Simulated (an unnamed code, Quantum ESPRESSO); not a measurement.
# Ni(100), 5 layers, one monolayer of C on top sites: vacuum level and surface dipole, part 10 of 12

Aim: the work function of each face of Ni(100), 5 layers, one monolayer of C on top sites, and how it moves with functional, pseudopotentials and boundary condition.

Quantum ESPRESSO 7.5; plane-wave DFT, PBE, GBRV ultrasoft pseudopotentials; geometry and cross-check by the unnamed code with PAW datasets.

So far. Step 16 (SCF with pw.x: PW91, GBRV ultrasoft): The upper face goes from 6.526 eV (PBE, GBRV) to 6.584 eV, a change of +0.058 eV. Step 17 (Self-consistent run, with startingpot = atomic): The message is a late symptom: the SCF loop had diverged, with an estimated accuracy of 3.05e+04 Ry in its last cycle.

## Step 18: Ground state

Level of this step: plane-wave DFT, LDA, GBRV ultrasoft pseudopotentials (Quantum ESPRESSO).

gbrv-lda.pre.in reads:

```
&control
  prefix = 'gbrv-lda.pre'
  outdir = './out'
  pseudo_dir = './pseudo'
  calculation = 'scf'
  tprnfor = .true.
/
&system
  ibrav = 0
  nat = 6
  ntyp = 2
  ecutwfc = 40
  ecutrho = 200
  occupations = 'smearing'
  smearing = 'mv'
  degauss = 0.02
  nspin = 2
  starting_magnetization(1) = 0.12
/
&electrons
  conv_thr = 1e-05
  mixing_beta = 0.4
  electron_maxstep = 120
  mixing_mode = 'local-TF'
/
ATOMIC_SPECIES
  Ni  58.6934  ni_lda_v1.4.uspp.F.UPF
  C   12.0110  c_lda_v1.2.uspp.F.UPF
CELL_PARAMETERS angstrom
  2.48901586980000 0.00000000000000 0.00000000000000
  0.00000000000000 2.48901586980000 0.00000000000000
  0.00000000000000 0.00000000000000 26.04000000000000
ATOMIC_POSITIONS crystal
  Ni  0.000000000000 0.000000000000 -0.168558319898
  Ni  0.500000000000 0.500000000000 -0.100969994298
  Ni  0.000000000000 0.000000000000 -0.033381668598
  Ni  0.500000000000 0.500000000000 0.033440695370
  Ni  -0.000000000000 0.000000000000 0.104249706540
  C   0.000000000000 0.000000000000 0.168558319898
K_POINTS automatic
  12 12 1 0 0 0
```

Command:

```console
> OMP_NUM_THREADS=1 mpirun -n 4 pw.x -nk 4 -in gbrv-lda.pre.in > gbrv-lda.pre.out
```

The log of the run:

```text
[banner, memory and clock lines left out]
Program PWSCF v.7.5 starts
[citation notice left out]

[...]
Message from routine setup:
[...]
bravais-lattice index     =            0
     lattice parameter (alat)  =       4.7036  a.u.
     unit-cell volume          =    1088.6616 (a.u.)^3
     number of atoms/cell      =            6
     number of atomic types    =            2
     number of electrons       =        94.00
     number of Kohn-Sham states=           56
     kinetic-energy cutoff     =      40.0000  Ry
     charge density cutoff     =     200.0000  Ry
     scf convergence threshold =      1.0E-05
     mixing beta               =       0.4000
     number of iterations used =            8  local-TF  mixing
     Exchange-correlation= SLA  PZ   NOGX NOGC
                           (   1   1   0   0   0   0   0)

[...]
PseudoPot. # 1 for Ni read from file:
     ./pseudo/ni_lda_v1.4.uspp.F.UPF
     Pseudo is Ultrasoft + core correction, Zval = 18.0
     Generated by new atomic code, or converted to UPF format
     Using radial grid of  865 points,  6 beta functions with:
                l(1) =   0
                l(2) =   0
                l(3) =   1
                l(4) =   1
                l(5) =   2
                l(6) =   2
     Q(r) pseudized with 10 coefficients,  rinner =    0.980   0.980   0.980
                                                       0.980   0.980

     PseudoPot. # 2 for C  read from file:
     ./pseudo/c_lda_v1.2.uspp.F.UPF
     Pseudo is Ultrasoft + core correction, Zval =  4.0
     Generated by new atomic code, or converted to UPF format
     Using radial grid of  721 points,  4 beta functions with:
                l(1) =   0
                l(2) =   0
                l(3) =   1
                l(4) =   1
     Q(r) pseudized with  8 coefficients,  rinner =    1.100   1.100   1.100

     atomic species   valence    mass     pseudopotential
     Ni               18.00    58.69340     Ni( 1.00)
     C                 4.00    12.01100     C ( 1.00)

     Starting magnetic structure
     atomic species   magnetization
     Ni              0.120
     C               0.000

      8 Sym. Ops. (no inversion) found

[...]
number of k points=    28  Marzari-Vanderbilt smearing, width (Ry)=  0.0200
[...]
Dense  grid:    52065 G-vectors     FFT dimensions: (  24,  24, 225)

     Smooth grid:    37235 G-vectors     FFT dimensions: (  20,  20, 200)

     Check: negative core charge=   -0.000013
     Generating pointlists ...
     new r_m :   0.2775 (alat units)  1.3054 (a.u.) for type    1
     new r_m :   0.2775 (alat units)  1.3054 (a.u.) for type    2

     Initial potential from superposition of free atoms

     starting charge      84.0000, renormalised to      94.0000

     negative rho (up, down):  1.200E-03 9.396E-04
     Starting wfcs are   69 randomized atomic wfcs

     Self-consistent Calculation

     iteration #  1     ecut=    40.00 Ry     beta= 0.40
     Davidson diagonalization with overlap
     ethr =  1.00E-02,  avg # of iterations =  9.7

     negative rho (up, down):  1.879E-01 1.848E-01

     total energy              =   -1702.82182293 Ry
     estimated scf accuracy    <    1724.75526825 Ry

     total magnetization       =     1.78 Bohr mag/cell
     absolute magnetization    =     2.01 Bohr mag/cell

     iteration #  2     ecut=    40.00 Ry     beta= 0.40
[...]
negative rho (up, down):  1.845E-01 1.826E-01

[...]
total energy              =   -1720.18943425 Ry
     estimated scf accuracy    <     351.42855943 Ry

     total magnetization       =     0.69 Bohr mag/cell
     absolute magnetization    =     1.01 Bohr mag/cell

     iteration #  3     ecut=    40.00 Ry     beta= 0.40
[...]
negative rho (up, down):  1.300E-01 1.291E-01

[...]
total energy              =   -1727.17606088 Ry
     estimated scf accuracy    <      28.76175154 Ry

     total magnetization       =     2.67 Bohr mag/cell
     absolute magnetization    =     3.02 Bohr mag/cell

     iteration #  4     ecut=    40.00 Ry     beta= 0.40
[...]
negative rho (up, down):  1.091E-01 1.087E-01

[...]
total energy              =   -1727.31628610 Ry
     estimated scf accuracy    <      17.03823315 Ry

     total magnetization       =     1.74 Bohr mag/cell
     absolute magnetization    =     2.12 Bohr mag/cell

     iteration #  5     ecut=    40.00 Ry     beta= 0.40
[...]
negative rho (up, down):  9.337E-02 9.335E-02

[...]
total energy              =   -1727.18522006 Ry
     estimated scf accuracy    <      19.83107531 Ry

     total magnetization       =     1.50 Bohr mag/cell
     absolute magnetization    =     1.94 Bohr mag/cell

     iteration #  6     ecut=    40.00 Ry     beta= 0.40
[...]
negative rho (up, down):  8.845E-02 8.842E-02

[...]
total energy              =   -1727.51880072 Ry
     estimated scf accuracy    <       1.51867481 Ry

     total magnetization       =     2.46 Bohr mag/cell
     absolute magnetization    =     2.73 Bohr mag/cell

[...]
iteration # 28     ecut=    40.00 Ry     beta= 0.40
[...]
negative rho (up, down):  1.344E-03 1.343E-03

[...]
total energy              =   -1727.07632730 Ry
     estimated scf accuracy    <       0.00036656 Ry

     total magnetization       =     2.77 Bohr mag/cell
     absolute magnetization    =     3.10 Bohr mag/cell

     iteration # 29     ecut=    40.00 Ry     beta= 0.40
[...]
negative rho (up, down):  1.348E-03 1.344E-03

[...]
total energy              =   -1727.07635995 Ry
     estimated scf accuracy    <       0.00014224 Ry

     total magnetization       =     2.77 Bohr mag/cell
     absolute magnetization    =     3.10 Bohr mag/cell

     iteration # 30     ecut=    40.00 Ry     beta= 0.40
[...]
negative rho (up, down):  6.407E-04 6.647E-04

[...]
total energy              =   -1727.07634131 Ry
     estimated scf accuracy    <       0.00002979 Ry

     total magnetization       =     2.77 Bohr mag/cell
     absolute magnetization    =     3.10 Bohr mag/cell

     iteration # 31     ecut=    40.00 Ry     beta= 0.40
[...]
negative rho (up, down):  3.533E-04 3.973E-04

     Magnetic moment per site  (integrated on atomic sphere of radius R)
     atom   1 (R=0.278)  charge= 14.5110  magn=  0.7300
     atom   2 (R=0.278)  charge= 14.4911  magn=  0.6856
     atom   3 (R=0.278)  charge= 14.4933  magn=  0.6521
     atom   4 (R=0.278)  charge= 14.5013  magn=  0.5762
     atom   5 (R=0.278)  charge= 14.5089  magn=  0.0688
     atom   6 (R=0.278)  charge=  1.9579  magn=  0.0088

[...]
End of self-consistent calculation

 ------ SPIN UP ------------

          k = 0.0000 0.0000 0.0000 (  4687 PWs)   bands (ev):

  -100.4111-100.2789-100.2409 -99.9976 -99.9122 -61.8562 -61.1428 -61.0343
   -61.0212 -61.0212 -60.9745 -60.9745 -60.8631 -60.8631 -60.7648 -60.7616
   -60.7616 -60.7212 -60.7212 -60.6022  -9.3436  -5.9756  -4.6667  -3.0582
    -2.1458  -1.9434  -1.3994  -0.9745  -0.8462  -0.5656  -0.1285   0.1570
     0.2446   0.2446   0.4698   0.4698   0.9705   1.0434   1.0434   1.1273
     1.3427   1.4132   1.6563   1.7160   1.7160   1.8254   2.0034   2.0964
     2.1025   2.1025   2.4590   4.1753   6.5430   6.5430   7.9008   8.4631

          k = 0.0000 0.0833 0.0000 (  4689 PWs)   bands (ev):

  -100.4103-100.2779-100.2403 -99.9969 -99.9114 -61.8555 -61.1412 -61.0445
   -61.0198 -61.0192 -60.9826 -60.9743 -60.8714 -60.8623 -60.7698 -60.7630
   -60.7613 -60.7287 -60.7207 -60.6016  -9.2268  -5.7991  -4.5051  -2.9165
    -2.0539  -1.8342  -1.3429  -0.9338  -0.7852  -0.5290  -0.1133   0.1180
     0.2319   0.2683   0.4254   0.4747   0.7082   0.9890   1.0424   1.2732
     1.4039   1.4042   1.5222   1.5454   1.6990   1.8446   1.8844   1.9321
     2.0293   2.1454   2.9077   4.6196   6.0819   6.5922   8.0717   8.6280

[...]
the Fermi energy is     2.6663 ev

!    total energy              =   -1727.07633487 Ry
     estimated scf accuracy    <       0.00000787 Ry
     smearing contrib. (-TS)   =       0.00113347 Ry
     internal energy E=F+TS    =   -1727.07746835 Ry

     The total energy is F=E-TS. E is the sum of the following terms:
     one-electron contribution =  -18026.75104188 Ry
     hartree contribution      =    9022.48548021 Ry
     xc contribution           =    -178.26759222 Ry
     ewald contribution        =    7455.45568555 Ry

     total magnetization       =     2.77 Bohr mag/cell
     absolute magnetization    =     3.11 Bohr mag/cell

     convergence has been achieved in  31 iterations

     negative rho (up, down):  3.533E-04 3.973E-04

     Forces acting on atoms (cartesian axes, Ry/au):

     atom    1 type  1   force =     0.00000000    0.00000000    0.03988208
     atom    2 type  1   force =     0.00000000    0.00000000   -0.01613193
     atom    3 type  1   force =     0.00000000    0.00000000    0.00433502
     atom    4 type  1   force =     0.00000000    0.00000000   -0.00428362
     atom    5 type  1   force =     0.00000000    0.00000000    0.00016334
     atom    6 type  2   force =     0.00000000    0.00000000   -0.02396488

     Total force =     0.049622     Total SCF correction =     0.014403
     SCF correction compared to forces is large: reduce conv_thr to get better values

[...]
```

Read from the output:

| Property | Result |
| --- | --- |
| free energy | -23498.0706 eV |
| Fermi energy | 2.666 eV |
| total moment | 2.77 μB |
| absolute magnetization | 3.11 μB |
| site moments | 0.73, 0.6856, 0.6521, 0.5762, 0.0688, 0.0088 μB |

[end of part 10 of 12]

[Logs are printed without paths, hosts, clocks, repeated set-up lines and the standing remarks that a program may print on its own settings, such as how far it seeks lower states.]

[Hosts, paths, dates, database ids (printed as entryN), source tags and the programs' standing remarks are cut or masked in the printed files.]

[Maps of the electrostatic potential energy from the unnamed code leave out the sawtooth potential of an applied field or a dipole correction, so their vacuum need not be flat; planar profiles and work functions include it.]
